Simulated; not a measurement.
# 1T-PtS2 bilayer (AA) in a perpendicular field, part 2 of 3

Wanted: the out-of-plane response of the 1T-PtS2 bilayer (AA). A positive field points along +c.

Plane-wave DFT, PBE-D3(BJ), built-in PAW.

So far. Step 2 (Relaxing the slab): The lattice constant a goes from 3.570 to 3.560 Å.

### Step 3. Atoms held, field 0, start network

A sawtooth potential applies the field, turning back in the middle of the vacuum. With the dipole correction the typed value is the field outside the slab. The induced dipole is small, so the SCF threshold is tight.

The cell differs from the one that the last finished run ended in (c 45.028 → 25.229 Å).

File input.yaml:

```yaml
crystal:
  lattice:
    - [3.5601270012, 0.0, 0.0]
    - [-1.7800635006, 3.0831604237, 0.0]
    - [0.0, 0.0, 25.2294023899]
  atoms:
    - { symbol: S, position: [0.6666666667, 0.3333333333, 0.3567266422] }
    - { symbol: Pt, position: [0.0, 0.0, 0.4059394341] }
    - { symbol: S, position: [0.3333333333, 0.6666666667, 0.4538940858] }
    - { symbol: S, position: [0.6666666667, 0.3333333333, 0.5461059142] }
    - { symbol: Pt, position: [0.0, 0.0, 0.5940605659] }
    - { symbol: S, position: [0.3333333333, 0.6666666667, 0.6432733578] }
kpoints:
  mp_grid: { grid: [18, 18, 1] }
  band_path:
    path: [[0, 0, 0], [0.5, 0, 0], [0.33333333, 0.33333333, 0], [0, 0, 0]]
    npoints: 16
hamiltonian:
  xc: pbe
  dispersion: d3bj
scf:
  occupations: { method: fermi_dirac, width: 0.02585 }
  convergence: { dr2_threshold: 1.0e-10 }
efield:
  axis: 3
  dipole_correction: true
  ramp_position: 0.97
  ramp_width: 0.06
  amplitude: 0
output:
  dos: { projected: true, e_range: [-6, 5] }
  bader: true
  write_potential: true
  write_density: true
  volumetric_format: npy
  elf: true
```

Run with:

```sh
> dft run input.yaml --threads 4 --pin off --max-ram 6144MiB --backend cpu --events-out ev --progress --plain --runs-dir out
```

Numbers of over 12 decimals in the logs are rounded to 6 here.

The program printed:

```text
[...]
Crystal: 6 atoms, lattice volume = 276.929 Å³
Basis set: ecut = 420 eV, 5371 PW (Γ)
Bands: 36, of which v1, the nominal top of the filled ones, is band 30 counted from 1 (29 counted from 0)
Symmetry: 6 space group operations
k-points: 37 of 324 (time reversal used)
[...]
SCF iter   1: F=—  HF=-28658.510763 eV  |F-HF|=—  |Δ(HF+E_count)|=         —  Δρ=2.06e-3  dr2=1.46e-2  ethr=1.77e-3  p=0.000 e·Å  D=1.90e-13 V/Å  ΔV_dip=-0.00 eV  dr2_dipole=1.01e-9  V_vac-E_F(+/−)=5.25/5.25 eV  ⟨swp⟩=11.1  Hψ=7249  notcnv=0
efield: sawtooth ramp at fractional position 0.9700 (set: `efield.ramp_position`, or a place that a band, a saddle search or an elastic batch's reference lends), width 0.0600; the density the first Hamiltonian is built on has a dipole p = 0.000 e·Å; the dipole correction subtracts the counter field D = 1.90e-13 V/Å, which shifts the + side's vacuum level by -0.00 eV against the − side's; the planar-averaged density in the ramp window peaks in size at 6.2e-6 e/Å³
[...]
SCF iter   2: F=—  HF=-28658.510979 eV  |F-HF|=—  |Δ(HF+E_count)|=   2.15e-4  Δρ=1.14e-3  dr2=7.26e-3  ethr=2.43e-5  p=0.000 e·Å  D=5.07e-6 V/Å  ΔV_dip=-0.00 eV  dr2_dipole=1.07e-8  V_vac-E_F(+/−)=5.16/5.16 eV  ⟨swp⟩=2.9  Hψ=2738  notcnv=0  defer=52
[...]
SCF iter  11: F=-28658.511079 eV  HF=-28658.511079 eV  |F-HF|=6.55e-11  |Δ(HF+E_count)|=  3.49e-10  Δρ=1.38e-7  dr2=8.09e-11  ethr=1.00e-12  p=0.000 e·Å  D=1.94e-8 V/Å  ΔV_dip=-0.00 eV  dr2_dipole=2.38e-14  V_vac-E_F(+/−)=5.12/5.12 eV  ⟨swp⟩=9.5  Hψ=5467  notcnv=0
SCF 1 converged in 11 iterations: F = -28658.511079 eV  dr2 = 8.09e-11
[...]
NSCF: frozen V_eff on 49 k-points
efield: sawtooth ramp at fractional position 0.9700 (kept from the solve that this one continues, or follows in the run), width 0.0600; the density the first Hamiltonian is built on has a dipole p = 0.000 e·Å; the dipole correction subtracts the counter field D = 1.94e-8 V/Å, which shifts the + side's vacuum level by -0.00 eV against the − side's; the planar-averaged density in the ramp window peaks in size at 1.9e-6 e/Å³
[...]
SCF converged after 11 iterations
Free energy (F): -28658.511079 eV
[...]
Internal energy: -28658.511079 eV  (E = F + TS)
E sigma→0 (E₀):  -28658.511079 eV
Entropy (-TS):   -0.000000 eV (-0.000 meV/atom)
Fermi energy:    1.410812 eV
Dipole field:    D = -0.000000 V/Å  (p = -0.000000 e·Å, saw-weighted, corrected)
Work function:   Φ+ = 5.1214 eV   Φ− = 5.1214 eV
Levels:          The Fermi level and band energies are counted from a zero that moves with the ramp; work functions are not
[...]
--- Band table (eV; the first three rows and the last of 37) ---
  k-point 0: bands = [... 26 lower, -0.3280, -0.0910, -0.0910, 0.7546, 3.0774, 3.0774, 3.5562, 3.5562, ... 2 higher]
  k-point 1: bands = [... 26 lower, -0.2607, -0.0692, -0.0336, 0.8836, 2.8844, 3.0135, 3.3565, 3.5128, ... 2 higher]
  k-point 2: bands = [... 26 lower, -0.1750, -0.0249, 0.0310, 1.0203, 2.5399, 2.8621, 2.8830, 3.4007, ... 2 higher]
  k-point 36: bands = [... 26 lower, -0.8218, -0.8218, -0.4552, -0.4552, 1.9774, 1.9774, 2.8928, 2.8928, ... 2 higher]
--- Bader charges: 6 sites ---
  site symbol  charge [e]  shift [e]
     0      S     -0.2460     0.0057
     1     Pt      0.4633     0.0116
     2      S     -0.2173     0.0059
     3      S     -0.2173     0.0059
     4     Pt      0.4633     0.0116
     5      S     -0.2460     0.0057
  estimated error of the sums over rays = 6.3e-4 e
```

The job ended after 22 s (4 threads of Intel Xeon Platinum 8488C (Sapphire Rapids), shared host; peak memory 0.84 GiB; 86 s of CPU time).

This step gave:

| Property | Result |
| --- | --- |
| dipole along the normal | -2.40e-7 e·Å |
| gap along the path | 0.7709 eV |
| smallest direct gap along the path | 1.202 eV |
| ionisation energy, upper face | 5.506 eV |
| electron affinity, upper face | 4.735 eV |
| gap, the smaller of path and mesh | 0.7709 eV |

Running mean over a fixed 2.7 Å (it still follows the layers) of the planar mean; the ramp of the sawtooth is left out. Electron's electrostatic potential energy less the Fermi level against z:

```tsv
z (Å)	electron's electrostatic potential energy less the Fermi level (eV)
3.5	5.12
4.0	5.12
4.5	5.12
5.0	5.12
5.5	5.11
6.0	5.09
6.5	4.98
7.0	4.48
7.5	2.84
8.0	0.561
8.5	-2.27
9.0	-5.83
9.5	-8.95
10.0	-10.4
10.5	-10.4
11.0	-8.92
11.5	-6.00
12.0	-3.41
12.5	-2.55
13.0	-2.84
13.5	-4.60
14.0	-7.70
14.5	-9.94
15.0	-10.5
15.5	-9.85
16.0	-7.41
16.5	-3.85
17.0	-0.648
17.5	1.84
18.0	3.86
18.5	4.85
19.0	5.06
19.5	5.11
20.0	5.12
20.5	5.12
21.0	5.12
21.5	5.12
22.0	5.12
```

The density of states has structure finer than the step of the table below, so its rows give means over 0.25 eV, whole bins alone (the curve runs from -6 to 2.38 eV). Peaks (eV: height): -4.790: 11.7, -3.570: 12.0, -3.380: 13.4, -3.300: 24.5, -1.670: 11.6, -1.370: 14.7, 1.310: 11.6.

Table of density of states by energy, zero at the Fermi level of the run, which the smearing sets inside the gap; means over each step:

energy (eV), density of states (states/eV a cell) and a bar:
```
    -5.75        6.1 ####################
    -5.50        3.0 ##########
    -5.25        4.2 ##############
    -5.00        6.4 #####################
    -4.75        9.3 ##############################
    -4.50        6.1 ####################
    -4.25        3.4 ###########
    -4.00        1.0 ###
    -3.75        2.0 #######
    -3.50        8.7 ############################
    -3.25        9.3 ##############################
    -3.00        3.7 ############
    -2.75        4.1 #############
    -2.50        5.7 ##################
    -2.25        5.6 ##################
    -2.00        6.3 ####################
    -1.75        6.6 #####################
    -1.50        6.8 ######################
    -1.25        2.5 ########
    -1.00        1.5 #####
    -0.75        0.7 ##
    -0.50        1.0 ###
    -0.25        0.0 
     0.00        0.0 
     0.25        0.0 
     0.50        4.0 #############
     0.75        2.8 #########
     1.00        5.8 ###################
     1.25        7.3 ########################
     1.50        6.4 #####################
     1.75        4.6 ###############
     2.00        1.5 #####
     2.25        0.0
```

Projected DOS per atom over height of the atomic layer and energy from the Fermi level. Layers: S Pt S S Pt S from below.

Values in states/eV, 22 rows by 6 columns, each cell a mean:
```
0.05 0.05 0.06 0.06 0.05 0.05
0.67 0.63 0.78 0.78 0.63 0.67
1.08 1.02 1.21 1.21 1.02 1.08
0.87 0.88 0.87 0.87 0.88 0.87
0.68 0.69 0.47 0.47 0.69 0.68
0.05 0.05 0.03 0.03 0.05 0.05
0.00 0.00 0.00 0.00 0.00 0.00
0.11 0.05 0.19 0.19 0.05 0.11
0.22 0.11 0.19 0.19 0.11 0.22
0.64 0.32 0.45 0.45 0.32 0.64
1.36 0.81 1.15 1.15 0.81 1.36
1.01 0.93 0.92 0.92 0.93 1.01
1.01 1.07 0.79 0.79 1.07 1.01
0.59 0.84 0.53 0.53 0.84 0.59
0.75 1.96 0.67 0.67 1.96 0.75
0.43 2.92 0.56 0.56 2.92 0.43
0.14 0.29 0.14 0.14 0.29 0.14
0.26 1.42 0.28 0.28 1.42 0.26
0.77 2.30 0.94 0.94 2.30 0.77
0.89 1.64 0.51 0.51 1.64 0.89
0.52 0.83 0.26 0.26 0.83 0.52
0.75 1.26 0.86 0.86 1.26 0.75
```
Columns: height of the atomic layer (Å) from 9 to 16.2 (not evenly spaced); rows upwards: energy from the Fermi level (eV) from -5.96 to 2.32.

The electronic bands at the labelled points (eV, zero at the Fermi level of the run, which the smearing sets inside the gap):

```tsv
point	band 27	band 28	band 29	band 30	band 31	band 32	band 33	band 34
Γ	-1.74	-1.50	-1.50	-0.66	1.67	1.67	2.15	2.15
halfway	-1.87	-1.59	-1.53	-0.99	0.39	1.18	1.19	1.78
M	-3.16	-2.97	-2.88	-2.01	1.27	1.35	1.75	2.03
halfway	-2.72	-2.38	-2.10	-1.71	0.91	1.02	1.24	1.83
K	-2.23	-2.23	-1.87	-1.87	0.57	0.57	1.48	1.48
halfway	-1.91	-1.63	-1.56	-0.97	0.62	0.87	0.96	1.57
Γ	-1.74	-1.50	-1.50	-0.66	1.67	1.67	2.15	2.15
```

Electrostatic potential energy in the ca plane at fractional y = 0.000, with atoms of Pt within 0.2 Å of it. With pseudopotentials it is smooth inside the atoms' cores, unlike the true potential.

Ten even steps from '0' (-67 eV) to '9' (7 eV), each cell a mean:
```
99999999999999999999972000589999998300058999
99999999999999999999986325799999998632479999
99999999999999999999998888999999999888899999
99999999999999999999889999989999988999998999
99999999999999999999889999888999988999998899
99999999999999999999999999999999999999999999
99999999999999999999998667899999999866789999
99999999999999999999984102699999998510168999
99999999999999999999971000489999997200048999
```
Columns run along c (16.0 Å, from fractional 0.06 to 0.70 of the cell; values clipped at the 3rd and 97th percentile), rows up along a (3.6 Å). Atoms in or near the plane, at fractional coordinates: Pt at (0.41, 0.00), Pt at (0.59, 0.00).

Valence density in the ca plane at fractional y = 0.000, with atoms of Pt within 0.2 Å of it. It is the smooth field of the valence electrons, not physical close to the nuclei.

Ten steps, logarithmic in the rise over the least value, from '0' (0 e/Å³) to '9' (11 e/Å³), each cell a mean:
```
00000000000000000001247998631000024799863100
00000000000000000001235776421100123567642110
00000000000000000011233343322111122334332210
00000000000000000012332222332211223222233221
00000000000000000012332222332211233222223221
00000000000000000012233333322111223333333211
00000000000000000001234554321100123455432210
00000000000000000001236887521000123688753100
00000000000000000001248999631000024799963100
```
Columns run along c (16.0 Å, from fractional 0.06 to 0.70 of the cell), rows up along a (3.6 Å). Atoms in or near the plane, at fractional coordinates: Pt at (0.41, 0.00), Pt at (0.59, 0.00).

ELF in the ca plane at fractional y = 0.000, with atoms of Pt within 0.2 Å of it. It is the smooth field of the valence electrons, not physical close to the nuclei.

Values, 5 rows by 16 columns, each cell a mean:
```
0.00 0.00 0.00 0.00 0.00 0.00 0.05 0.25 0.56 0.45 0.14 0.05 0.31 0.60 0.37 0.11
0.00 0.00 0.00 0.00 0.00 0.06 0.34 0.51 0.30 0.38 0.37 0.20 0.47 0.28 0.44 0.45
0.00 0.00 0.00 0.00 0.01 0.12 0.56 0.65 0.27 0.45 0.51 0.30 0.59 0.22 0.55 0.66
0.00 0.00 0.00 0.00 0.00 0.03 0.22 0.40 0.35 0.36 0.28 0.15 0.38 0.35 0.37 0.32
0.00 0.00 0.00 0.00 0.00 0.00 0.03 0.26 0.63 0.51 0.13 0.05 0.35 0.65 0.42 0.09
```
Columns run along c (16.0 Å, from fractional 0.06 to 0.70 of the cell), rows up along a (3.6 Å). Atoms in or near the plane, at fractional coordinates: Pt at (0.41, 0.00), Pt at (0.59, 0.00).

The gap is 0.77 eV, with the valence edge 5.51 eV and the conduction edge 4.73 eV under the upper vacuum level. Spin-orbit coupling, left out in this run, matters for the bands of elements this heavy.

### Step 4. Atoms held, field 0.05 V/Å

Edit input.yaml of step 3 so:

```diff
@@ -28,6 +28,4 @@
   ramp_width: 0.06
-  amplitude: 0
+  amplitude: 0.05
 output:
-  dos: { projected: true, e_range: [-6, 5] }
-  bader: true
   write_potential: true
@@ -35,2 +33 @@
   volumetric_format: npy
-  elf: true
```

The program printed:

```text
[...]
Crystal: 6 atoms, lattice volume = 276.929 Å³
Basis set: ecut = 420 eV, 5371 PW (Γ)
Bands: 36, of which v1, the nominal top of the filled ones, is band 30 counted from 1 (29 counted from 0)
Symmetry: 6 space group operations
k-points: 37 of 324 (time reversal used)
[...]
k-point 0: bands = [... 26 lower, -0.3284, -0.0908, -0.0908, 0.7546, 3.0771, 3.0771, 3.5563, 3.5563, ... 2 higher]
  k-point 1: bands = [... 26 lower, -0.2611, -0.0690, -0.0333, 0.8836, 2.8841, 3.0133, 3.3566, 3.5129, ... 2 higher]
  k-point 2: bands = [... 26 lower, -0.1756, -0.0247, 0.0315, 1.0203, 2.5396, 2.8619, 2.8831, 3.4008, ... 2 higher]
  k-point 36: bands = [... 26 lower, -0.8228, -0.8212, -0.4596, -0.4507, 1.9725, 1.9821, 2.8908, 2.8947, ... 2 higher]
[key lines of the parts left out:]
SCF converged after 16 iterations
Free energy (F): -28658.511754 eV
Fermi energy:    1.410689 eV
Dipole field:    D = 0.017643 V/Å  (p = 0.027001 e·Å, saw-weighted, corrected)
```

Elapsed: 12 s, on 4 threads; peak memory 0.8 GiB; 48 s of CPU time.

The dipole is 0.0270 e·Å, and the gap 0.771 eV.

### Step 5. Single point, field -0.05 V/Å

Edit input.yaml of step 4 so:

```diff
@@ -28,3 +28,3 @@
   ramp_width: 0.06
-  amplitude: 0.05
+  amplitude: -0.05
 output:
```

The program printed:

```text
[...]
Crystal: 6 atoms, lattice volume = 276.929 Å³
Basis set: ecut = 420 eV, 5371 PW (Γ)
Bands: 36, of which v1, the nominal top of the filled ones, is band 30 counted from 1 (29 counted from 0)
Symmetry: 6 space group operations
k-points: 37 of 324 (time reversal used)
[...]
k-point 0: bands = [... 26 lower, -0.3284, -0.0908, -0.0908, 0.7546, 3.0771, 3.0771, 3.5563, 3.5563, ... 2 higher]
  k-point 1: bands = [... 26 lower, -0.2611, -0.0690, -0.0333, 0.8836, 2.8841, 3.0133, 3.3566, 3.5129, ... 2 higher]
  k-point 2: bands = [... 26 lower, -0.1756, -0.0247, 0.0315, 1.0203, 2.5396, 2.8619, 2.8831, 3.4008, ... 2 higher]
  k-point 36: bands = [... 26 lower, -0.8228, -0.8212, -0.4596, -0.4507, 1.9725, 1.9821, 2.8908, 2.8947, ... 2 higher]
[key lines of the parts left out:]
SCF converged after 16 iterations
Free energy (F): -28658.511754 eV
Fermi energy:    1.410689 eV
Dipole field:    D = -0.017643 V/Å  (p = -0.027001 e·Å, saw-weighted, corrected)
```

Wall time 12 s (4 threads); peak memory 0.81 GiB; 48 s of CPU time.

The dipole is -0.0270 e·Å, and the gap 0.771 eV.

### Step 6. Atoms held, field 0.1 V/Å

Edit input.yaml of step 5 so:

```diff
@@ -26,5 +26,5 @@
   dipole_correction: true
-  ramp_position: 0.97
-  ramp_width: 0.06
-  amplitude: -0.05
+  ramp_position: 0.9505
+  ramp_width: 0.0991
+  amplitude: 0.1
 output:
```

The program printed:

```text
[...]
Crystal: 6 atoms, lattice volume = 276.929 Å³
Basis set: ecut = 420 eV, 5371 PW (Γ)
Bands: 36, of which v1, the nominal top of the filled ones, is band 30 counted from 1 (29 counted from 0)
Symmetry: 6 space group operations
k-points: 37 of 324 (time reversal used)
[...]
k-point 0: bands = [... 26 lower, -0.3296, -0.0903, -0.0903, 0.7543, 3.0763, 3.0763, 3.5563, 3.5563, ... 2 higher]
  k-point 1: bands = [... 26 lower, -0.2625, -0.0685, -0.0325, 0.8833, 2.8833, 3.0125, 3.3566, 3.5129, ... 2 higher]
  k-point 2: bands = [... 26 lower, -0.1775, -0.0243, 0.0328, 1.0199, 2.5386, 2.8612, 2.8833, 3.4008, ... 2 higher]
  k-point 36: bands = [... 26 lower, -0.8245, -0.8213, -0.4638, -0.4462, 1.9671, 1.9863, 2.8886, 2.8965, ... 2 higher]
[key lines of the parts left out:]
SCF converged after 15 iterations
Free energy (F): -28658.513779 eV
Fermi energy:    1.410207 eV
Dipole field:    D = 0.035289 V/Å  (p = 0.054007 e·Å, saw-weighted, corrected)
```

Wall time 12 s (4 threads); peak memory 0.81 GiB.

The dipole is 0.0540 e·Å, and the gap 0.771 eV.

### Step 7. Single point, field 0.2 V/Å

Edit input.yaml of step 6 so:

```diff
@@ -28,3 +28,3 @@
   ramp_width: 0.0991
-  amplitude: 0.1
+  amplitude: 0.2
 output:
```

The program printed:

```text
[...]
Crystal: 6 atoms, lattice volume = 276.929 Å³
Basis set: ecut = 420 eV, 5371 PW (Γ)
Bands: 36, of which v1, the nominal top of the filled ones, is band 30 counted from 1 (29 counted from 0)
Symmetry: 6 space group operations
k-points: 37 of 324 (time reversal used)
[...]
k-point 0: bands = [... 26 lower, -0.3343, -0.0882, -0.0882, 0.7532, 3.0733, 3.0733, 3.5568, 3.5568, ... 2 higher]
  k-point 1: bands = [... 26 lower, -0.2677, -0.0664, -0.0291, 0.8822, 2.8803, 3.0096, 3.3571, 3.5133, ... 2 higher]
  k-point 2: bands = [... 26 lower, -0.1846, -0.0222, 0.0380, 1.0189, 2.5350, 2.8584, 2.8844, 3.4010, ... 2 higher]
  k-point 36: bands = [... 26 lower, -0.8292, -0.8231, -0.4718, -0.4367, 1.9554, 1.9937, 2.8843, 2.9000, ... 2 higher]
[key lines of the parts left out:]
SCF converged after 16 iterations
Free energy (F): -28658.521879 eV
Fermi energy:    1.408522 eV
Dipole field:    D = 0.070577 V/Å  (p = 0.108012 e·Å, saw-weighted, corrected)
```

It took 13 s on 4 threads; peak memory 0.82 GiB.

The dipole is 0.108 e·Å, and the gap 0.769 eV.

### Step 8. Single point, field 0.3 V/Å

Edit input.yaml of step 7 so:

```diff
@@ -26,6 +26,8 @@
   dipole_correction: true
-  ramp_position: 0.9505
-  ramp_width: 0.0991
-  amplitude: 0.2
+  ramp_position: 0.9476
+  ramp_width: 0.1048
+  amplitude: 0.3
 output:
+  dos: { projected: true, e_range: [-6, 5] }
+  bader: true
   write_potential: true
@@ -33 +35,2 @@
   volumetric_format: npy
+  elf: true
```

The program printed:

```text
[...]
Crystal: 6 atoms, lattice volume = 276.929 Å³
Basis set: ecut = 420 eV, 5371 PW (Γ)
Bands: 36, of which v1, the nominal top of the filled ones, is band 30 counted from 1 (29 counted from 0)
Symmetry: 6 space group operations
k-points: 37 of 324 (time reversal used)
[...]
k-point 36: bands = [... 26 lower, -0.8356, -0.8270, -0.4789, -0.4268, 1.9428, 2.0000, 2.8799, 2.9034, ... 2 higher]
--- Bader charges: 6 sites ---
  site symbol  charge [e]  shift [e]
     0      S     -0.2648     0.0057
     1     Pt      0.4628     0.0116
     2      S     -0.2112     0.0059
     3      S     -0.2232     0.0059
     4     Pt      0.4636     0.0116
     5      S     -0.2272     0.0057
  estimated error of the sums over rays = 6.7e-4 e
[key lines of the parts left out:]
SCF converged after 14 iterations
Free energy (F): -28658.535382 eV
Fermi energy:    1.406001 eV
Dipole field:    D = 0.105883 V/Å  (p = 0.162045 e·Å, saw-weighted, corrected)
```

Elapsed: 23 s, on 4 threads; peak memory 0.82 GiB.

The dipole is 0.162 e·Å, and the gap 0.768 eV.

### Step 9. Response, atoms held

This step: plane-wave DFT, PBE-D3(BJ), built-in PAW; response to a field along the normal, atoms held.

The dipoles give the slope, and the difference of two potentials shows where the field is screened.

Numbers from this step:

```yaml
equivalent_conductor_thickness_p_eps_0ae: 8.903 Å
distance_between_the_outer_atoms: 7.229 Å
```

Table of dipole of the cell by applied field:

```tsv
applied field (V/Å)	dipole of the cell (e·Å)
-0.050	-0.0270
0.000	-2.4e-7
0.050	0.0270
0.100	0.0540
0.200	0.108
0.300	0.162
```

Local field over the applied field, running mean. From the potentials at -0.05 and 0.05 V/Å; running mean over 2.5 Å. Local field over applied field against z:

```tsv
z (Å)	local field over applied field
4.5	0.999
5.0	0.996
5.5	0.990
6.0	0.971
6.5	0.924
7.0	0.828
7.5	0.681
8.0	0.508
8.5	0.329
9.0	0.179
9.5	0.0789
10.0	0.0315
10.5	0.0246
11.0	0.0449
11.5	0.0708
12.0	0.0938
12.5	0.109
13.0	0.103
13.5	0.0820
14.0	0.0566
14.5	0.0323
15.0	0.0234
15.5	0.0517
16.0	0.125
16.5	0.255
17.0	0.424
17.5	0.604
18.0	0.765
18.5	0.888
19.0	0.954
19.5	0.983
20.0	0.994
20.5	0.998
21.0	0.999
```

Electrons, planar mean, per unit field. The induced electron density by z:

```tsv
z (Å)	induced electron density (e/Å³ per V/Å)
4.5	4.7e-6
5.0	1.5e-5
5.5	4.6e-5
6.0	1.4e-4
6.5	3.8e-4
7.0	9.6e-4
7.5	0.00218
8.0	0.00337
8.5	0.00220
9.0	0.00137
9.5	3.3e-4
10.0	-5.2e-5
10.5	1.2e-6
11.0	-2.1e-4
11.5	-7.9e-4
12.0	-3.7e-4
12.5	-1.5e-4
13.0	3.5e-4
13.5	5.3e-4
14.0	6.8e-4
14.5	-1.6e-4
15.0	2.9e-5
15.5	1.7e-4
16.0	-0.00114
16.5	-0.00154
17.0	-0.00314
17.5	-0.00286
18.0	-0.00144
18.5	-5.8e-4
19.0	-2.2e-4
19.5	-7.6e-5
20.0	-2.5e-5
20.5	-8.1e-6
21.0	-2.5e-6
```

The smaller of the gaps on the path and on the k-mesh, counted as 0 under 0.03 eV. Table of gap by applied field:

```tsv
applied field (V/Å)	gap (eV)
-0.050	0.771
0.000	0.771
0.050	0.771
0.100	0.771
0.200	0.769
0.300	0.768
```

By hand: between -0.05 and 0.05 V/Å the dipole changes by 0.05400 e·Å, a slope of 0.5400 e·Å²/V. A perfect conductor of thickness t has p = ε₀AEt, so t = 180.95 × 0.5400 / 10.976 = 8.90 Å (e/ε₀ = 180.95 V·Å, A in Å²).

The induced dipole is that of a conductor 8.90 Å thick.

(Continued in part 3 of 3.)

[Logs are printed without paths, hosts, clocks, repeated set-up lines and the standing remarks that a program may print on its own settings, such as how far it seeks lower states.]

[Hosts, paths, dates, database ids (printed as entryN), source tags and the programs' standing remarks are cut or masked in the printed files.]

[Maps of the electrostatic potential energy from the program leave out the sawtooth potential of an applied field or a dipole correction, so their vacuum need not be flat; planar profiles and work functions include it.]

[The density of states shown here was stored with 400 of the rows of the run's finer table, so its peaks can read low, often by over a quarter, or be missed, and its means over a window can be off by a tenth or more.]
